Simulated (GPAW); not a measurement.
# Zr L₃ ELNES/XANES of Zr2Fe (I4/mcm) from DFT, part 2 of 3

What does one-electron theory with a core hole give for the Zr L₃ edge of Zr2Fe (I4/mcm)?

GPAW 26.7.0; X-ray absorption from dipole matrix elements to empty bands, plane-wave PAW LDA.

So far. Step 2 (The field without a hole): The mesh shows no gap, so the system is treated as a metal and the core electron is put at the Fermi level (neutral cell).

### Step 4. Spectrum with XCH, Zr atom 1

The holes are 5.6 Å apart. In GPAW the data set carries the hole's charge, so charge=0 means a charged cell and charge=-1 a neutral one. The excited electron is kept in the cell, where it fills the lowest empty states and screens the hole. After the field has converged, empty bands are computed with the density fixed and the dipole matrix elements are summed.

The absorber has 4 Fe at 2.75 Å, 3 Zr at 3.12 Å, 4 Zr at 3.34 Å and 4 Zr at 3.56 Å (15-fold, site symmetry m2m).

xas.py reads:

```python
import numpy as np
from ase import Atoms
from ase.parallel import parprint, paropen
from gpaw import GPAW, PW, FermiDirac, Mixer, MixerDif, setup_paths
from gpaw.test import gen
setup_paths.insert(0, '.')
gen('Zr', name='fch2p', xcname='LDA', corehole=(2, 1, 1), write_xml=True)
from gpaw.mpi import world
world.barrier()

atoms = Atoms('Zr8Fe4',
    cell=[[0, 0, -5.596],
     [0, 6.385, 0],
     [6.385, 0, 0]],
    scaled_positions=[[0.5, 0.3272, 0.1728],
     [0, 0.8272, 0.6728],
     [0.5, 0.8272, 0.3272],
     [0, 0.3272, 0.8272],
     [0, 0.1728, 0.3272],
     [0.5, 0.6728, 0.8272],
     [0, 0.6728, 0.1728],
     [0.5, 0.1728, 0.6728],
     [0.25, 0, 0],
     [0.75, 0.5, 0.5],
     [0.75, 0, 0],
     [0.25, 0.5, 0.5]],
    magmoms=[0.0, 0.0, 0.0, 0.0, 0.0, 0.0, 0.0, 0.0, 4.0, 4.0, 4.0, 4.0],
    pbc=True)
atoms.calc = calc = GPAW(legacy_gpaw=True, mode=PW(430, force_complex_dtype=True), xc='LDA', setups={0: 'fch2p'},
    kpts={'size': (3, 3, 3), 'gamma': True}, occupations=FermiDirac(0.1),
    charge=-1, mixer=MixerDif(0.05, 8, 50), maxiter=150,
    convergence={'density': 0.0001, 'eigenstates': 1e-6}, txt='scf.txt')
energy = atoms.get_potential_energy() + calc.get_reference_energy()
ef = calc.get_fermi_level()
out = dict(energy=energy, fermi=ef, forces=atoms.get_forces().tolist(), magmoms=atoms.get_magnetic_moments().tolist())
parprint(f'all-electron energy {energy:.4f} eV, Fermi level {ef:.4f} eV')
ev = np.array([[calc.get_eigenvalues(k, s) for k in range(len(calc.get_ibz_k_points()))] for s in range(calc.get_number_of_spins())])
out['homo'], out['lumo'], out['counts'] = ev[ev < ef].max(), ev[ev > ef].min(), sorted(set((ev < ef).sum((0, 2)).tolist()))
out['filled'] = (ev[:, 0] < ef).sum(1).tolist()

from ase.units import Ha
from gpaw.xas import dipole_matrix_elements
nb = int(calc.get_number_of_electrons() / 2) + 198
top, nb = nb, nb + 8 + nb // 12
nscf = calc.fixed_density(kpts={'size': (3, 3, 3), 'gamma': True}, nbands=nb,
    convergence={'bands': top, 'eigenstates': 5e-3}, maxiter=60, txt='nscf.txt')
cell = atoms.cell.array
ops = [cell.T @ U.T @ np.linalg.inv(cell.T) for U in nscf.wfs.kd.symmetry.op_scc]
E = np.arange(-6, 34, 0.1)
fwhm = np.interp(E, [4, 25], [1.57, 3.5])
Y, X, zero, highest = 0, 0, 1e9, 1e9
for spin in range(nscf.get_number_of_spins()):
    wfs = nscf.wfs
    mine = wfs.bd.get_slice()  # this rank's bands
    A = dipole_matrix_elements(wfs.setups[0])
    eps = np.zeros((wfs.kd.nibzkpts, nb))
    d = np.zeros((3, A.shape[1], wfs.kd.nibzkpts, nb), complex)
    for kpt in wfs.kpt_u:
        if kpt.s == spin and 0 in kpt.P_ani:
            eps[kpt.k, mine] = kpt.eps_n * Ha
            d[:, :, kpt.k, mine] = (kpt.weight * wfs.nspins / 2) ** 0.5 * np.inner(A, kpt.P_ani[0])
    world.sum(eps)
    world.sum(d)
    T = np.einsum('amkn,bmkn->abkn', d, d.conj()).real
    T = sum(np.einsum('ai,ijkn,bj->abkn', R, T, R) for R in ops) / len(ops)
    empty = eps > ef
    zero, highest = min(zero, eps[empty].min()), min(highest, eps[:, top - 1].min())
    lines = [(eps, T, empty)] if spin == 0 else lines + [(eps, T, empty)]
for eps, T, empty in lines:
    f = np.einsum('aakn->akn', T).reshape(3, -1)
    x = eps.ravel() - zero
    w = np.interp(x, E, fwhm) / 2.35482
    g = np.exp(-0.5 * ((E[:, None] - x) / w) ** 2) / (w * (2 * np.pi) ** 0.5)
    Y = Y + (f * empty.ravel()) @ g.T
    X = X + (f * ~empty.ravel()) @ g.T
out.update(E=E.round(2).tolist(), xas=Y.tolist(), xes=X.tolist(), zero=zero, valid=highest - zero, nk=len(eps), nb=nb)
for i in range(0, len(E), 10):
    parprint(f'{E[i]:7.2f}', *(f'{v:10.3e}' for v in Y[:, i]))
import json
with paropen('out.json', 'w') as f:
    json.dump(out, f)
```

The run is started by

```sh
$ OMP_NUM_THREADS=1 mpirun -n 4 gpaw python xas.py
```

Numbers of over 12 decimals in the logs are rounded to 6 here.

The program printed:

```text
Input parameters:
  charge: -1
  convergence: {density: 0.0001,
                eigenstates: 1e-06}
  kpts: {gamma: True,
         size: (3, 3, 3)}
  maxiter: 150
  mixer: {backend: pulay,
          beta: 0.05,
          method: difference,
          nmaxold: 8,
          weight: 50}
  mode: {ecut: 430.0,
         force_complex_dtype: True,
         name: pw}
  occupations: {fixmagmom: False,
                name: fermi-dirac,
                width: 0.1}
  setups: {0: fch2p}

Initialize ...

[... PAW data sets ...]

Reference energy: -918272.899720  # eV

Spin-polarized calculation.
Initial magnetic moment: 16.000000

[... convergence settings ...]
Symmetries present (total): 2
  [... symmetry matrices ...]

27 k-points: 3 x 3 x 3 Monkhorst-Pack grid
10 k-points in the irreducible part of the Brillouin zone
       k-points in crystal coordinates                weights
   0:     0.00000000    0.00000000    0.00000000          1/27
   1:     0.00000000    0.00000000    0.33333333          2/27
   2:     0.00000000    0.33333333   -0.33333333          2/27
   3:     0.00000000    0.33333333    0.00000000          2/27
   4:     0.00000000    0.33333333    0.33333333          2/27
   5:     0.33333333    0.00000000    0.00000000          2/27
   6:     0.33333333    0.00000000    0.33333333          4/27
   7:     0.33333333    0.33333333   -0.33333333          4/27
   8:     0.33333333    0.33333333    0.00000000          4/27
   9:     0.33333333    0.33333333    0.33333333          4/27

Wave functions: Plane wave expansion
  Cutoff energy: 430.000 eV
  Number of coefficients (min, max): 4605, 4640
  Pulay-stress correction: 0.000000 eV/Ang^3 (de/decut=0.000000)
  Using FFTW library
  Wavefunction extrapolation:
    Improved wavefunction reuse through dual PAW basis

Occupation numbers: Fermi-Dirac:
  width: 0.1000  # eV

Eigensolver
   Davidson(niter=2)

Densities:
  Coarse grid: 27*32*32 grid
  Fine grid: 54*64*64 grid
  Total Charge: 0.000000

Density mixing:
  Method: difference
  Backend: pulay
  Linear mixing parameter: 0.05
  old densities: 8
  Width of damping distribution: 1.1
  Damping of long wavelength oscillations: 50

[... Hamiltonian set-up ...]
Number of atoms: 12
Number of atomic orbitals: 140
Number of bands in calculation: 91
Number of valence electrons: 129
Bands to converge: occupied

... initialized

Initializing position-dependent things.

Density initialized from atomic densities
Creating initial wave functions:
  91 bands from LCAO basis set

             Zr      Zr

             Zr       Zr
                ZFe
                       Zr
       Fe  Zr
                 FeZr

       Fe

Atomic positions and initial magnetic moments

Positions:
   0 Zr     1.103328    2.089172   -2.798000    ( 0.0000,  0.0000,  0.0000)
   1 Zr     4.295828    5.281672    0.000000    ( 0.0000,  0.0000,  0.0000)
   2 Zr     2.089172    5.281672   -2.798000    ( 0.0000,  0.0000,  0.0000)
   3 Zr     5.281672    2.089172    0.000000    ( 0.0000,  0.0000,  0.0000)
   4 Zr     2.089172    1.103328    0.000000    ( 0.0000,  0.0000,  0.0000)
   5 Zr     5.281672    4.295828   -2.798000    ( 0.0000,  0.0000,  0.0000)
   6 Zr     1.103328    4.295828    0.000000    ( 0.0000,  0.0000,  0.0000)
   7 Zr     4.295828    1.103328   -2.798000    ( 0.0000,  0.0000,  0.0000)
   8 Fe     0.000000    0.000000   -1.399000    ( 0.0000,  0.0000,  4.0000)
   9 Fe     3.192500    3.192500   -4.197000    ( 0.0000,  0.0000,  4.0000)
  10 Fe     0.000000    0.000000   -4.197000    ( 0.0000,  0.0000,  4.0000)
  11 Fe     3.192500    3.192500   -1.399000    ( 0.0000,  0.0000,  4.0000)

Unit cell:
           periodic     x           y           z      points  spacing
  1. axis:    yes    0.000000    0.000000   -5.596000    27     0.2073
  2. axis:    yes    0.000000    6.385000    0.000000    32     0.1995
[...]
Total magnetic moment: (0.000000, 0.000000, 0.089028)
Local magnetic moments:
   0 Zr ( 0.000000,  0.000000, -0.087038)
   1 Zr ( 0.000000,  0.000000, -0.008447)
   2 Zr ( 0.000000,  0.000000, -0.001414)
   3 Zr ( 0.000000,  0.000000, -0.002822)
   4 Zr ( 0.000000,  0.000000, -0.005062)
   5 Zr ( 0.000000,  0.000000, -0.008025)
   6 Zr ( 0.000000,  0.000000, -0.002823)
   7 Zr ( 0.000000,  0.000000, -0.001414)
   8 Fe ( 0.000000,  0.000000,  0.064255)
   9 Fe ( 0.000000,  0.000000,  0.064261)
  10 Fe ( 0.000000,  0.000000,  0.064255)
  11 Fe ( 0.000000,  0.000000,  0.064261)

Energy contributions relative to reference atoms: (reference = -918272.899720)

Kinetic:        +10.880269
Potential:      -21.633968
External:        +0.000000
XC:            -113.381489
Entropy (-ST):   -0.553419
Local:           +2.685081
SIC:             +0.000000
--------------------------
Free energy:   -122.003525
Extrapolated:  -121.726816

Spin contamination: 1.182378 electrons
Showing only first 2 kpts
                      Up                     Down
 Kpt  Band  Eigenvalues  Occupancy  Eigenvalues  Occupancy
  0    62      9.07824    0.46173      9.07452    0.47100
  0    63      9.10189    0.40377      9.13987    0.31656
  0    64      9.16227    0.27020      9.20829    0.18942
  0    65      9.18281    0.23165      9.23226    0.15532

  1    62      8.98124    0.69353      8.96828    0.72036
  1    63      8.98794    0.67911      9.02335    0.59762
  1    64      9.16524    0.26438      9.16513    0.26459
  1    65      9.21746    0.17574      9.22430    0.16605

Fermi level: 9.06291

No gap
No difference between direct/indirect transitions

Forces in eV/Ang:
  0 Zr    0.47461   -0.47469    0.00000
  1 Zr    0.30909   -0.30871    0.00000
  2 Zr   -0.49262   -0.31783    0.00000
  3 Zr   -0.24358   -0.31670    0.00000
  4 Zr   -0.46494    0.46459    0.00000
  5 Zr    0.05411   -0.05381    0.00000
  6 Zr    0.31634    0.24395    0.00000
  7 Zr    0.31835    0.49222    0.00000
  8 Fe    0.16559    0.29915   -0.19452
  9 Fe   -0.29912   -0.16561    0.19455
 10 Fe    0.16559    0.29915    0.19452
 11 Fe   -0.29912   -0.16561   -0.19455
Scalar-relativistic atomic LDA calculation for Zr (Zirconium, Z=40)
Core hole in 2p state (2p occupation: 5.0)
750 radial gridpoints.
|------------------------------------------------|
|------------------------------------------------|
[... the atom generator's iteration count ...]

Energy contributions:
-------------------------
Kinetic:    +3608.183840
XC:          -105.876327
Potential:  -7013.161509
-------------------------
Total:      -3510.853996

state      eigenvalue         ekin         rmax
-----------------------------------------------
1s^2.0 :  -659.319864   829.991303        0.024
2s^2.0 :   -94.022295   169.358225        0.136
2p^5.0 :   -84.711298   163.756660        0.109
3s^2.0 :   -16.168244    44.633662        0.403
3p^6.0 :   -13.026087    41.547362        0.394
3d^10.0:    -7.813394    37.134274        0.334
4s^2.0 :    -2.562275    10.019892        1.041
4p^6.0 :    -1.713640     8.160692        1.124
4d^2.0 :    -0.526558     4.297580        1.415
5s^2.0 :    -0.430573     1.604074        2.789
5p^0.0 :    -0.273498     1.088363        3.372
-----------------------------------------------
(units: Bohr and Hartree)

Generating PAW setup
Kinetic energy of the core from tauc = 3590.317645531353
Cutoffs:
rc(s)=2.500
rc(p)=2.520
rc(d)=2.350
rc(vbar)=2.400
rc(comp)=2.370
rc(nct)=2.520

Kinetic energy of the core states: 3527.376594
Charge: 1.0
Core electrons: 27.0
Valence electrons: 12.0
Pseudo-core charge: 0.000503
Shape function alpha=1.780
Pseudo-electron charge 6.353819
state    eigenvalue         norm
--------------------------------
4s(2) :    -2.562275     0.463866
5s(2) :    -0.430573     0.974142
4p(6) :    -1.713640     0.351200
5p(0) :    -0.273498     0.962939
4d(2) :    -0.526558     0.685051
*d    :     0.473442
--------------------------------

Diagonalizing with gridspacing h=0.050

state   all-electron     PAW
-------------------------------
4s:      -2.562275    -2.562766
4p:      -1.713640    -1.714321
4d:      -0.526558    -0.527181
*f:                   -0.033204
-------------------------------
all-electron energy -918394.6265 eV, Fermi level 9.0629 eV
  -6.00  6.794e-24  6.794e-24  8.391e-24
  -5.00  1.999e-18  1.999e-18  2.448e-18
  -4.00  6.502e-14  6.503e-14  7.788e-14
  -3.00  2.383e-10  2.383e-10  2.746e-10
  -2.00  1.017e-07  1.017e-07  1.112e-07
  -1.00  5.439e-06  5.439e-06  5.631e-06
  -0.00  4.355e-05  4.355e-05  4.448e-05
[...]
31.00  1.849e-05  1.849e-05  1.862e-05
  32.00  1.852e-05  1.852e-05  1.863e-05
  33.00  1.859e-05  1.859e-05  1.857e-05
[key lines of the parts left out:]
Converged after 39 iterations.
Dipole moment: (0.222859, 0.034116, 0.000000) |e|*Ang
```

Run time: 3.1 min. Hardware: 4 MPI ranks of Intel Xeon 6975P-C (Granite Rapids), shared host; peak memory 0.56 GiB.

The Zr L₃ spectrum, Zr atom 1, excited-electron core hole (neutral cell) (energy from the lowest empty level; intensity scaled to a mean of 1 over the first 20 eV; polarised curves are means over the symmetry-equivalent atoms):

```tsv
E (eV)	isotropic	ε ⊥ c	ε ∥ c
-2.0	0.00	0.00	0.00
-1.4	0.04	0.04	0.04
-0.8	0.25	0.25	0.26
-0.2	0.87	0.86	0.88
0.4	1.69	1.67	1.73
1.0	2.11	2.07	2.18
1.6	2.10	2.10	2.10
2.2	2.24	2.28	2.16
2.8	2.60	2.59	2.60
3.4	2.75	2.69	2.87
4.0	2.49	2.45	2.56
4.6	1.83	1.84	1.79
5.2	1.08	1.11	1.04
5.8	0.63	0.64	0.61
6.4	0.49	0.52	0.45
7.0	0.52	0.55	0.44
7.6	0.57	0.60	0.51
8.2	0.60	0.61	0.58
8.8	0.60	0.60	0.60
9.4	0.58	0.58	0.58
10.0	0.57	0.57	0.58
10.6	0.62	0.61	0.63
11.2	0.69	0.68	0.72
11.8	0.78	0.76	0.80
12.4	0.81	0.79	0.84
13.0	0.75	0.74	0.78
13.6	0.64	0.62	0.67
14.2	0.52	0.50	0.54
14.8	0.44	0.43	0.46
15.4	0.43	0.43	0.43
16.0	0.46	0.47	0.45
16.6	0.52	0.53	0.48
17.2	0.56	0.58	0.52
17.8	0.59	0.61	0.55
18.4	0.60	0.62	0.56
19.0	0.60	0.61	0.57
19.6	0.59	0.60	0.57
20.2	0.58	0.58	0.57
20.8	0.57	0.57	0.58
21.4	0.57	0.56	0.59
22.0	0.57	0.55	0.60
22.6	0.57	0.55	0.60
23.2	0.56	0.54	0.59
23.8	0.54	0.53	0.57
24.4	0.52	0.51	0.54
25.0	0.50	0.50	0.50
25.6	0.49	0.49	0.48
26.2	0.48	0.49	0.46
26.8	0.48	0.49	0.46
27.4	0.49	0.50	0.48
28.0	0.50	0.50	0.49
28.6	0.51	0.51	0.50
29.2	0.50	0.51	0.50
29.8	0.50	0.50	0.50
30.4	0.49	0.49	0.49
31.0	0.49	0.48	0.49
31.6	0.49	0.48	0.49
```

Main maxima below 30 eV (height): 3.4 eV (2.75), 12.4 eV (0.81) and 18.6 eV (0.60). At an L edge the dipole rule selects empty d (and weakly s) states on the absorber, and the strong line at the onset measures the empty part of its d band.

The energy difference (zero at 2237 eV) isn't read as a photon energy: for so heavy an absorber the terms left out (core spin–orbit splitting, the hole's spin, the functional's error) amount to tens of eV or more.

### Step 5. Spectrum with FCH, Zr atom 1

The holes are 5.6 Å apart. In GPAW the data set carries the hole's charge, so charge=0 means a charged cell and charge=-1 a neutral one. The excited electron is left out and a uniform background balances the charge. After the field has converged, empty bands are computed with the density fixed and the dipole matrix elements are summed.

Changed against the first core-hole run: core hole to FCH.

Edit xas.py of step 4 so:

```diff
@@ -30,3 +30,3 @@
     kpts={'size': (3, 3, 3), 'gamma': True}, occupations=FermiDirac(0.1),
-    charge=-1, mixer=MixerDif(0.05, 8, 50), maxiter=150,
+    charge=0, mixer=MixerDif(0.05, 8, 50), maxiter=150,
     convergence={'density': 0.0001, 'eigenstates': 1e-6}, txt='scf.txt')
```

The program printed:

```text
Input parameters:
  convergence: {density: 0.0001,
                eigenstates: 1e-06}
  kpts: {gamma: True,
         size: (3, 3, 3)}
  maxiter: 150
  mixer: {backend: pulay,
          beta: 0.05,
          method: difference,
          nmaxold: 8,
          weight: 50}
  mode: {ecut: 430.0,
         force_complex_dtype: True,
         name: pw}
  occupations: {fixmagmom: False,
                name: fermi-dirac,
[...]
4s:      -2.562275    -2.562766
4p:      -1.713640    -1.714321
4d:      -0.526558    -0.527181
*f:                   -0.033204
-------------------------------
all-electron energy -918403.6588 eV, Fermi level 9.0255 eV
  -6.00  6.982e-24  6.979e-24  9.321e-24
  -5.00  1.977e-18  1.977e-18  2.597e-18
  -4.00  6.250e-14  6.248e-14  7.975e-14
  -3.00  2.255e-10  2.255e-10  2.750e-10
[...]
32.00  1.847e-05  1.847e-05  1.858e-05
  33.00  1.856e-05  1.856e-05  1.855e-05
[key lines of the parts left out:]
Converged after 35 iterations.
Dipole moment: (0.223330, 0.037375, 0.000000) |e|*Ang
Free energy:   -131.046298
Fermi level: 9.02554
```

It took 2.9 min on 4 MPI ranks; peak memory 0.57 GiB; 12 min of CPU time.

```tsv
E (eV)	first run	this run
-2.0	0.00	0.00
-1.0	0.14	0.14
0.0	1.15	1.14
1.0	2.11	2.14
2.0	2.15	2.16
3.0	2.69	2.68
4.0	2.49	2.49
5.0	1.31	1.33
6.0	0.56	0.56
7.0	0.52	0.51
8.0	0.60	0.59
9.0	0.59	0.59
10.0	0.57	0.57
11.0	0.67	0.65
12.0	0.80	0.79
13.0	0.75	0.76
14.0	0.55	0.56
15.0	0.43	0.43
16.0	0.46	0.46
17.0	0.55	0.54
18.0	0.59	0.59
19.0	0.60	0.60
20.0	0.58	0.58
21.0	0.57	0.57
22.0	0.57	0.57
23.0	0.56	0.56
24.0	0.53	0.53
25.0	0.50	0.50
26.0	0.48	0.48
27.0	0.48	0.48
28.0	0.50	0.50
29.0	0.51	0.50
30.0	0.50	0.49
31.0	0.49	0.48
32.0	0.49	0.48
```

Against the first run the r.m.s. difference is 1 %. The highest intensity below 24 eV stays at 3.4 eV.

The photon energy of the zero moves by +0.03 eV.

### Step 6. Cell without a hole, the energy reference

The cell and mesh change for the next run, so it gets a reference energy of its own.

scf.py reads:

```python
import numpy as np
from ase import Atoms
from ase.parallel import parprint, paropen
from gpaw import GPAW, PW, FermiDirac, Mixer, MixerDif, setup_paths
from gpaw.test import gen
setup_paths.insert(0, '.')
gen('Zr', name='nch2p', xcname='LDA', corehole=(2, 1, 0), write_xml=True)
from gpaw.mpi import world
world.barrier()

atoms = Atoms('Zr4Fe2',
    cell=[[-3.1925, 3.1925, 2.798],
     [3.1925, -3.1925, 2.798],
     [3.1925, 3.1925, -2.798]],
    scaled_positions=[[0.8272, 0.6728, 0.5],
     [0.3272, 0.8272, 0.1544],
     [0.1728, 0.3272, 0.5],
     [0.6728, 0.1728, 0.8456],
     [0.75, 0.75, 0],
     [0.25, 0.25, 0]],
    magmoms=[0.0, 0.0, 0.0, 0.0, 4.0, 4.0],
    pbc=True)
atoms.calc = calc = GPAW(legacy_gpaw=True, mode=PW(430, force_complex_dtype=True), xc='LDA', setups={0: 'nch2p'},
    kpts={'size': (4, 4, 4), 'gamma': True}, occupations=FermiDirac(0.1),
    charge=0, mixer=MixerDif(0.05, 8, 50), maxiter=150,
    convergence={'density': 0.0001, 'eigenstates': 1e-6}, txt='scf.txt')
energy = atoms.get_potential_energy() + calc.get_reference_energy()
ef = calc.get_fermi_level()
out = dict(energy=energy, fermi=ef, forces=atoms.get_forces().tolist(), magmoms=atoms.get_magnetic_moments().tolist())
parprint(f'all-electron energy {energy:.4f} eV, Fermi level {ef:.4f} eV')
ev = np.array([[calc.get_eigenvalues(k, s) for k in range(len(calc.get_ibz_k_points()))] for s in range(calc.get_number_of_spins())])
out['homo'], out['lumo'], out['counts'] = ev[ev < ef].max(), ev[ev > ef].min(), sorted(set((ev < ef).sum((0, 2)).tolist()))
out['filled'] = (ev[:, 0] < ef).sum(1).tolist()
import json
with paropen('out.json', 'w') as f:
    json.dump(out, f)
```

The run is started by

```sh
$ OMP_NUM_THREADS=1 mpirun -n 4 gpaw python scf.py
```

The program printed:

```text
Input parameters:
  convergence: {density: 0.0001,
                eigenstates: 1e-06}
  kpts: {gamma: True,
         size: (4, 4, 4)}
  maxiter: 150
  mixer: {backend: pulay,
          beta: 0.05,
          method: difference,
          nmaxold: 8,
          weight: 50}
  mode: {ecut: 430.0,
         force_complex_dtype: True,
         name: pw}
  occupations: {fixmagmom: False,
                name: fermi-dirac,
[...]
5s(2) :    -0.168580     0.971584
4p(6) :    -1.194731     0.435762
5p(0) :    -0.056877     0.975807
4d(2) :    -0.137296     0.813898
*d    :     0.862704
--------------------------------

Diagonalizing with gridspacing h=0.050

state   all-electron     PAW
-------------------------------
4s:      -2.002506    -2.003001
4p:      -1.194731    -1.195441
4d:      -0.137296    -0.137746
*f:                    0.063130
-------------------------------
all-electron energy -460315.8519 eV, Fermi level 9.1623 eV
[key lines of the parts left out:]
Converged after 32 iterations.
Dipole moment: (-0.000000, 0.000000, -0.000000) |e|*Ang
Free energy:    -53.848478
Fermi level: 9.16228
```

It took 53 s on 4 MPI ranks; peak memory 0.38 GiB.

Reference energy: -460315.852 eV with the cores included.

[end of part 2 of 3]

[Banner, clock and machine lines of the logs are left out without a mark of their own.]

[Logs are printed without paths, hosts, clocks, repeated set-up lines and the standing remarks that a program may print on its own settings, such as how far it seeks lower states.]

[Hosts, paths, dates, database ids (printed as entryN), source tags and the programs' standing remarks are cut or masked in the printed files.]

[Lists of maxima count a maximum above −3 eV only where it reaches 4 % of the highest in the window and stands out from its surroundings by 2 % of it (1.5 % where it reaches 55 %); shoulders and weaker maxima are passed over, and of the rest the first, up to two pre-edge ones and the few strongest are named.]
